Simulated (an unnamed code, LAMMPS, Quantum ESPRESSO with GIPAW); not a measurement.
# NMR parameters of a model of phosphate glass, P8Zn4O24, part 2 of 3

LAMMPS, the unnamed code and Quantum ESPRESSO with GIPAW; PBE.

So far: A classical quench; Relaxing the model.

### 3. Field gradients

Quadrupolar couplings follow from the ground-state density, with its shape near the nuclei restored by PAW, so they come from a single point.

This step: DFT, PBE, plane waves, PAW, scalar-relativistic, field gradients; PAW set soft_1, on the relaxed atoms.

input.yaml

```yaml
crystal:
  lattice:
    - [8.72459939, -0.36040403, -0.76850807]
    - [-0.36040403, 7.27757709, -0.25498757]
    - [-0.76850807, -0.25498757, 7.64949145]
  atoms:
    - { symbol: P, position: [0.2619576, 0.7816427, 0.51305569] }
    - { symbol: P, position: [0.46046139, 0.64020244, 0.83408628] }
[... 28 atom lines left out ...]
    - { symbol: O, position: [0.55885324, 0.18263451, 0.9059383] }
    - { symbol: O, position: [0.88973497, -0.01375371, 0.46231751] }
    - { symbol: O, position: [0.09438971, 0.24008179, -0.04264535] }
    - { symbol: O, position: [0.12126314, 0.81895417, 0.60813173] }
    - { symbol: O, position: [0.89751151, 0.85412149, 0.76614097] }
    - { symbol: O, position: [0.8618859, 0.64295937, 0.48365608] }
  symmetry: { detect: false }
kpoints:
  mp_grid: { grid: [2, 2, 2] }
scf:
  occupations: { method: fixed }
hamiltonian:
  xc: pbe
  pseudopotentials: { kind: paw, frozen_core: stored, paw: { folder: soft_1 } }
output:
  forces: true
  stress: true
  efg: { quadrupole_moments_barn: { Zn: 0.122, O: -0.02558 } }
  write_density: true
  write_potential: true
  elf: true
  volumetric_format: npy
```

Command:

```console
$ dft run input.yaml --threads 4 --pin off --max-ram 14336MiB --backend cpu --events-out ev --progress --plain --runs-dir out
```

Output:

```text
[... set-up, SCF cycles and energies left out ...]
--- PAW observables at the nuclei: V_zz in 10²¹ V/m², potentials from the cell's mean, atoms counted from 1 ---
  atom   1  P  V_zz =    -6.811330   η = 0.8871   by run symmetry: not_imposed
            electrostatic potential = -1486.792041 V   contact ρ = none
  atom   2  P  V_zz =    -5.198393   η = 0.2931   by run symmetry: not_imposed
            electrostatic potential = -1485.642643 V   contact ρ = none
  atom   3  P  V_zz =    -9.513387   η = 0.4032   by run symmetry: not_imposed
            electrostatic potential = -1486.729984 V   contact ρ = none
  atom   4  P  V_zz =    -8.230896   η = 0.8178   by run symmetry: not_imposed
            electrostatic potential = -1487.185379 V   contact ρ = none
  atom   5  P  V_zz =    -6.888625   η = 0.7658   by run symmetry: not_imposed
            electrostatic potential = -1487.339674 V   contact ρ = none
  atom   6  P  V_zz =    -4.907108   η = 0.5121   by run symmetry: not_imposed
            electrostatic potential = -1485.622689 V   contact ρ = none
  atom   7  P  V_zz =    +5.770261   η = 0.8969   by run symmetry: not_imposed
            electrostatic potential = -1487.789394 V   contact ρ = none
  atom   8  P  V_zz =    +6.604605   η = 0.2442   by run symmetry: not_imposed
            electrostatic potential = -1488.071553 V   contact ρ = none
  atom   9  Zn V_zz =    +3.832841   η = 0.7042   by run symmetry: not_imposed   C_q = +11.3067 MHz
            electrostatic potential = -3939.933032 V   contact ρ = none
  atom  10  Zn V_zz =    -4.870381   η = 0.4115   by run symmetry: not_imposed   C_q = -14.3674 MHz
            electrostatic potential = -3939.524660 V   contact ρ = none
  atom  11  Zn V_zz =    -3.308420   η = 0.9246   by run symmetry: not_imposed   C_q = -9.7597 MHz
            electrostatic potential = -3940.535513 V   contact ρ = none
  atom  12  Zn V_zz =    +3.215516   η = 0.3529   by run symmetry: not_imposed   C_q = +9.4856 MHz
            electrostatic potential = -3940.440493 V   contact ρ = none
  atom  13  O  V_zz =   +15.103841   η = 0.3109   by run symmetry: not_imposed   C_q = -9.3421 MHz
            electrostatic potential = -617.452379 V   contact ρ = none
  atom  14  O  V_zz =   +16.658719   η = 0.2359   by run symmetry: not_imposed   C_q = -10.3038 MHz
            electrostatic potential = -616.904061 V   contact ρ = none
  atom  15  O  V_zz =   +11.222522   η = 0.2646   by run symmetry: not_imposed   C_q = -6.9414 MHz
            electrostatic potential = -619.018199 V   contact ρ = none
  atom  16  O  V_zz =   +15.378442   η = 0.2234   by run symmetry: not_imposed   C_q = -9.5119 MHz
            electrostatic potential = -617.252068 V   contact ρ = none
  atom  17  O  V_zz =   +10.068449   η = 0.5665   by run symmetry: not_imposed   C_q = -6.2276 MHz
            electrostatic potential = -619.312236 V   contact ρ = none
  atom  18  O  V_zz =   +10.588311   η = 0.5928   by run symmetry: not_imposed   C_q = -6.5491 MHz
            electrostatic potential = -619.898736 V   contact ρ = none
  atom  19  O  V_zz =   +10.704934   η = 0.0974   by run symmetry: not_imposed   C_q = -6.6212 MHz
            electrostatic potential = -618.740534 V   contact ρ = none
  atom  20  O  V_zz =    +9.968569   η = 0.7553   by run symmetry: not_imposed   C_q = -6.1658 MHz
            electrostatic potential = -619.971606 V   contact ρ = none
  atom  21  O  V_zz =   +11.058768   η = 0.1977   by run symmetry: not_imposed   C_q = -6.8401 MHz
            electrostatic potential = -618.675657 V   contact ρ = none
  atom  22  O  V_zz =   -10.586339   η = 0.8039   by run symmetry: not_imposed   C_q = +6.5479 MHz
            electrostatic potential = -618.803616 V   contact ρ = none
  atom  23  O  V_zz =   +10.308933   η = 0.3126   by run symmetry: not_imposed   C_q = -6.3763 MHz
            electrostatic potential = -620.042522 V   contact ρ = none
  atom  24  O  V_zz =    +9.549034   η = 0.2671   by run symmetry: not_imposed   C_q = -5.9063 MHz
            electrostatic potential = -619.722157 V   contact ρ = none
  atom  25  O  V_zz =   +10.811457   η = 0.1449   by run symmetry: not_imposed   C_q = -6.6871 MHz
[...]
atom  26  O  V_zz =   +10.329184   η = 0.2663   by run symmetry: not_imposed   C_q = -6.3888 MHz
[...]
atom  27  O  V_zz =   +10.144129   η = 0.3428   by run symmetry: not_imposed   C_q = -6.2744 MHz
[...]
atom  28  O  V_zz =   +11.273893   η = 0.3372   by run symmetry: not_imposed   C_q = -6.9731 MHz
[...]
atom  29  O  V_zz =   +15.638438   η = 0.1715   by run symmetry: not_imposed   C_q = -9.6727 MHz
            electrostatic potential = -617.568269 V   contact ρ = none
  atom  30  O  V_zz =   +10.824750   η = 0.2967   by run symmetry: not_imposed   C_q = -6.6953 MHz
            electrostatic potential = -619.583248 V   contact ρ = none
  atom  31  O  V_zz =   +14.671966   η = 0.4383   by run symmetry: not_imposed   C_q = -9.0749 MHz
            electrostatic potential = -617.282918 V   contact ρ = none
  atom  32  O  V_zz =   +10.956316   η = 0.1469   by run symmetry: not_imposed   C_q = -6.7767 MHz
            electrostatic potential = -619.622082 V   contact ρ = none
  atom  33  O  V_zz =   +14.329395   η = 0.2788   by run symmetry: not_imposed   C_q = -8.8630 MHz
            electrostatic potential = -618.279060 V   contact ρ = none
  atom  34  O  V_zz =   +15.745878   η = 0.2620   by run symmetry: not_imposed   C_q = -9.7392 MHz
            electrostatic potential = -617.944636 V   contact ρ = none
  atom  35  O  V_zz =   +10.732126   η = 0.1133   by run symmetry: not_imposed   C_q = -6.6381 MHz
            electrostatic potential = -619.952748 V   contact ρ = none
  atom  36  O  V_zz =   +14.459474   η = 0.3284   by run symmetry: not_imposed   C_q = -8.9435 MHz
            electrostatic potential = -618.547826 V   contact ρ = none
--- Band table (eV; the first three rows and the last of 8) ---
[...]
```

Wall time 23 s (4 threads of Arm Neoverse V1, shared host); peak memory 1.8 GiB; 89 s of CPU time.

The largest coupling is 14.4 MHz, on Zn10 (Zn[4]).

Valence density in the ac plane at fractional y = 0.819, with atoms of P and Zn and O within 0.2 Å of it. It is the smooth field of the valence electrons, not physical close to the nuclei.

Ten steps, logarithmic in the rise over the least value, from '_' (0 e/Å³) to '@' (23 e/Å³), each cell a mean:
```
::______________________..----::..________::==++==
..____________________..--++**==::________..::::::
..__________________..::++####++::________::----::
..__________________..::==****==..______..==++++--
..____________________..--==--::______..::++##**==
......::::..____________......________..--++**++--
::::==++==::......______________________::======--
--==**##**--::........__________________..::--::::
--++**##++==::::::::..__________________..::::..::
::--++++==--::::--::..__________________..::::::::
..::::::::::::::--::..__________________..::::::::
______....::::::::..____________________..........
________..::::::..__________________________..____
________........__________________________________
__________________________________________________
__________________________________________________
__________________________________________________
......__________________________________......::::
--....__________________________________....--++++
==::..__________________________________..::**@@@@
==..______________________......________..--##@@@@
```
Columns run along a (8.8 Å), rows up along c (7.7 Å). Atoms in or near the plane, at fractional coordinates: P at (0.93, 0.58), Zn at (0.94, 0.03), O at (0.55, 0.86), O at (0.12, 0.61).

ELF in the ac plane at fractional y = 0.819, with atoms of P and Zn and O within 0.2 Å of it. It is the smooth field of the valence electrons, not physical close to the nuclei.

Values, 11 rows by 16 columns, each cell a mean:
```
0.09 0.03 0.01 0.00 0.00 0.02 0.06 0.32 0.63 0.72 0.51 0.07 0.04 0.09 0.10 0.09
0.27 0.03 0.01 0.01 0.00 0.02 0.19 0.68 0.64 0.71 0.70 0.09 0.13 0.50 0.65 0.61
0.32 0.17 0.48 0.36 0.04 0.04 0.08 0.34 0.67 0.71 0.36 0.03 0.52 0.81 0.66 0.76
0.41 0.68 0.78 0.67 0.19 0.17 0.09 0.03 0.08 0.10 0.02 0.06 0.42 0.68 0.71 0.53
0.73 0.67 0.62 0.69 0.19 0.40 0.32 0.12 0.02 0.00 0.00 0.02 0.13 0.32 0.11 0.07
0.34 0.53 0.57 0.33 0.15 0.53 0.46 0.17 0.02 0.05 0.05 0.01 0.09 0.25 0.29 0.25
0.04 0.06 0.20 0.42 0.34 0.22 0.13 0.03 0.05 0.22 0.16 0.02 0.04 0.09 0.14 0.10
0.01 0.02 0.11 0.26 0.20 0.06 0.01 0.01 0.04 0.09 0.07 0.02 0.03 0.03 0.02 0.01
0.06 0.10 0.09 0.04 0.03 0.01 0.02 0.08 0.11 0.05 0.02 0.05 0.18 0.17 0.08 0.06
0.11 0.16 0.21 0.08 0.01 0.00 0.04 0.17 0.22 0.11 0.04 0.05 0.12 0.11 0.10 0.09
0.09 0.08 0.06 0.02 0.00 0.01 0.02 0.04 0.10 0.19 0.11 0.05 0.06 0.10 0.03 0.00
```
Columns run along a (8.8 Å), rows up along c (7.7 Å). Atoms in or near the plane, at fractional coordinates: P at (0.93, 0.58), Zn at (0.94, 0.03), O at (0.55, 0.86), O at (0.12, 0.61).

### 4. Ground state in pw.x

The magnetic response is built on the occupied wave functions of its own program, converged tightly since errors pass straight into the currents.

A patched development version of Quantum ESPRESSO. The PAW files were made with ld1.x from the pslibrary 1.0.0 recipes, with GIPAW reconstruction switched on.

scf.in

```
&control
  calculation = 'scf'
  prefix = 'x'
  outdir = './tmp/'
  pseudo_dir = './'
/
&system
  ibrav = 0
  nat = 36
  ntyp = 3
  ecutwfc = 50
  ecutrho = 330
  nbnd = 116
  nosym = .true.
/
&electrons
  conv_thr = 1.0d-09
  mixing_beta = 0.7
  electron_maxstep = 100
/
ATOMIC_SPECIES
  P 30.974 P.pbe-n-kjpaw_psl.1.0.0-gipaw.UPF
  Zn 65.380 Zn.pbe-dn-kjpaw_psl.1.0.0-gipaw.UPF
  O 15.999 O.pbe-n-kjpaw_psl.1.0.0-gipaw.UPF
CELL_PARAMETERS angstrom
  8.72459939 -0.36040403 -0.76850807
  -0.36040403 7.27757709 -0.25498757
  -0.76850807 -0.25498757 7.64949145
ATOMIC_POSITIONS crystal
  P 0.26195760 0.78164270 0.51305569
  P 0.46046139 0.64020244 0.83408628
  P 0.61761092 0.00638096 0.02017707
  P 0.00124447 0.39488555 0.86053583
  P 0.93305486 0.83777725 0.58379512
  P 0.64483159 0.30329926 0.78161494
  P 0.14077021 0.18812773 0.16424857
  P 0.73024704 0.57179994 0.30476055
  Zn 0.36725239 0.54432311 0.22623397
  Zn 0.46985296 0.11592552 0.36962943
  Zn 0.90707395 0.24945248 0.43375189
  Zn -0.06036317 0.80408223 1.03294699
  O 0.35223093 0.63905246 0.64796913
  O 0.58562318 0.50405059 0.79564281
  O 0.52018024 -0.01158890 0.15945883
  O 0.55191947 0.83748523 0.86416900
  O 0.21586188 0.66404459 0.34075511
  O 0.57614126 0.63283893 0.34508493
  O 0.37702525 0.57804018 -0.02687437
  O 0.72869179 0.36034546 0.30366046
  O 0.61581959 0.22936829 0.59274315
  O 0.31887517 0.26712321 0.22352302
  O 0.04795671 0.29533912 0.27296126
  O 0.78993063 1.01848721 1.05682349
  O 0.36628121 0.95833401 0.52331642
  O 0.04454634 0.57832340 0.96344251
  O 0.12437482 -0.02083743 0.15336426
  O 0.78101117 0.65396872 0.14568394
  O 0.81765402 0.33150514 0.87615365
  O 0.01334865 0.36947701 0.66920086
  O 0.55885324 0.18263451 0.90593830
  O 0.88973497 -0.01375371 0.46231751
  O 0.09438971 0.24008179 -0.04264535
  O 0.12126314 0.81895417 0.60813173
  O 0.89751151 0.85412149 0.76614097
  O 0.86188590 0.64295937 0.48365608
K_POINTS automatic
  2 2 2 1 1 1
```

Command:

```console
$ mpirun -np 4 pw.x -nk 2 -in scf.in > scf.out
```

Output:

```text
bravais-lattice index     =            0
     lattice parameter (alat)  =      16.5649  a.u.
     unit-cell volume          =    3237.1498 (a.u.)^3
     number of atoms/cell      =           36
     number of atomic types    =            3
     number of electrons       =       232.00
     number of Kohn-Sham states=          116
     kinetic-energy cutoff     =      50.0000  Ry
     charge density cutoff     =     330.0000  Ry
     scf convergence threshold =      1.0E-09
     mixing beta               =       0.7000
     number of iterations used =            8  plain     mixing
     Exchange-correlation= SLA-PW-PBX-PBC
                           (   1   4   3   4   0   0   0)
[...]
P                 5.00    30.97400     P ( 1.00)
     Zn               12.00    65.38000     Zn( 1.00)
     O                 6.00    15.99900     O ( 1.00)

     No symmetry found
[...]
number of k points=     4
[...]
Dense  grid:   327679 G-vectors     FFT dimensions: (  96,  80,  90)

     Smooth grid:   154661 G-vectors     FFT dimensions: (  75,  64,  72)

     Check: negative core charge=   -0.000003

     Initial potential from superposition of free atoms

     starting charge     231.9838, renormalised to     232.0000
     Starting wfcs are  164 randomized atomic wfcs

     Self-consistent Calculation

     iteration #  1     ecut=    50.00 Ry     beta= 0.70
     Davidson diagonalization with overlap
     ethr =  1.00E-02,  avg # of iterations =  2.0

     total energy              =   -2412.14949978 Ry
     estimated scf accuracy    <      11.34545536 Ry

     iteration #  2     ecut=    50.00 Ry     beta= 0.70
     Davidson diagonalization with overlap
     ethr =  4.89E-03,  avg # of iterations =  5.0

     total energy              =   -2419.71770371 Ry
     estimated scf accuracy    <       5.00279871 Ry

     iteration #  3     ecut=    50.00 Ry     beta= 0.70
     Davidson diagonalization with overlap
     ethr =  2.16E-03,  avg # of iterations =  4.0

     total energy              =   -2420.04577696 Ry
     estimated scf accuracy    <       1.42752591 Ry

     iteration #  4     ecut=    50.00 Ry     beta= 0.70
     Davidson diagonalization with overlap
     ethr =  6.15E-04,  avg # of iterations =  5.2

     total energy              =   -2420.57014401 Ry
     estimated scf accuracy    <       0.17900367 Ry

     iteration #  5     ecut=    50.00 Ry     beta= 0.70
     Davidson diagonalization with overlap
     ethr =  7.72E-05,  avg # of iterations =  7.0

     total energy              =   -2420.73375816 Ry
     estimated scf accuracy    <       0.06748122 Ry

     iteration #  6     ecut=    50.00 Ry     beta= 0.70
     Davidson diagonalization with overlap
     ethr =  2.91E-05,  avg # of iterations =  3.0

     total energy              =   -2420.75058978 Ry
     estimated scf accuracy    <       0.00951129 Ry

[...]
total energy              =   -2420.76509205 Ry
[...]
iteration # 24     ecut=    50.00 Ry     beta= 0.70
     Davidson diagonalization with overlap
     ethr =  1.62E-11,  avg # of iterations =  8.0

     total energy              =   -2420.76509211 Ry
     estimated scf accuracy    <          5.2E-09 Ry

     iteration # 25     ecut=    50.00 Ry     beta= 0.70
     Davidson diagonalization with overlap
     ethr =  2.23E-12,  avg # of iterations =  4.8

     total energy              =   -2420.76509211 Ry
     estimated scf accuracy    <          5.7E-09 Ry

     iteration # 26     ecut=    50.00 Ry     beta= 0.70
     Davidson diagonalization with overlap
     ethr =  2.23E-12,  avg # of iterations =  5.0

     End of self-consistent calculation
     [one-electron energies left out]

!    total energy              =   -2420.76509211 Ry
     total all-electron energy =    -23455.986226 Ry
     estimated scf accuracy    <          2.1E-10 Ry

     The total energy is the sum of the following terms:
     one-electron contribution =    -865.94964205 Ry
     hartree contribution      =     595.27871443 Ry
     xc contribution           =    -406.42225410 Ry
     ewald contribution        =    -796.42957767 Ry
     one-center paw contrib.   =    -947.24233273 Ry

     convergence has been achieved in  26 iterations
[...]
JOB DONE.
```

[end of part 2 of 3]

[Banner, clock, file and message-heading lines were taken out of the pw.x and gipaw.x logs.]

[Logs are printed without paths, hosts, clocks, repeated set-up lines and the standing remarks that a program may print on its own settings, such as how far it seeks lower states.]

[Hosts, paths, dates, database ids (printed as entryN), source tags and the programs' standing remarks are cut or masked in the printed files.]

[Where a shifted k mesh is named, it is that of the shielding runs; field gradients and relaxations by the unnamed code can have run on the unshifted mesh.]

[This study's Quantum ESPRESSO runs used a patched development version (8.0dev).]
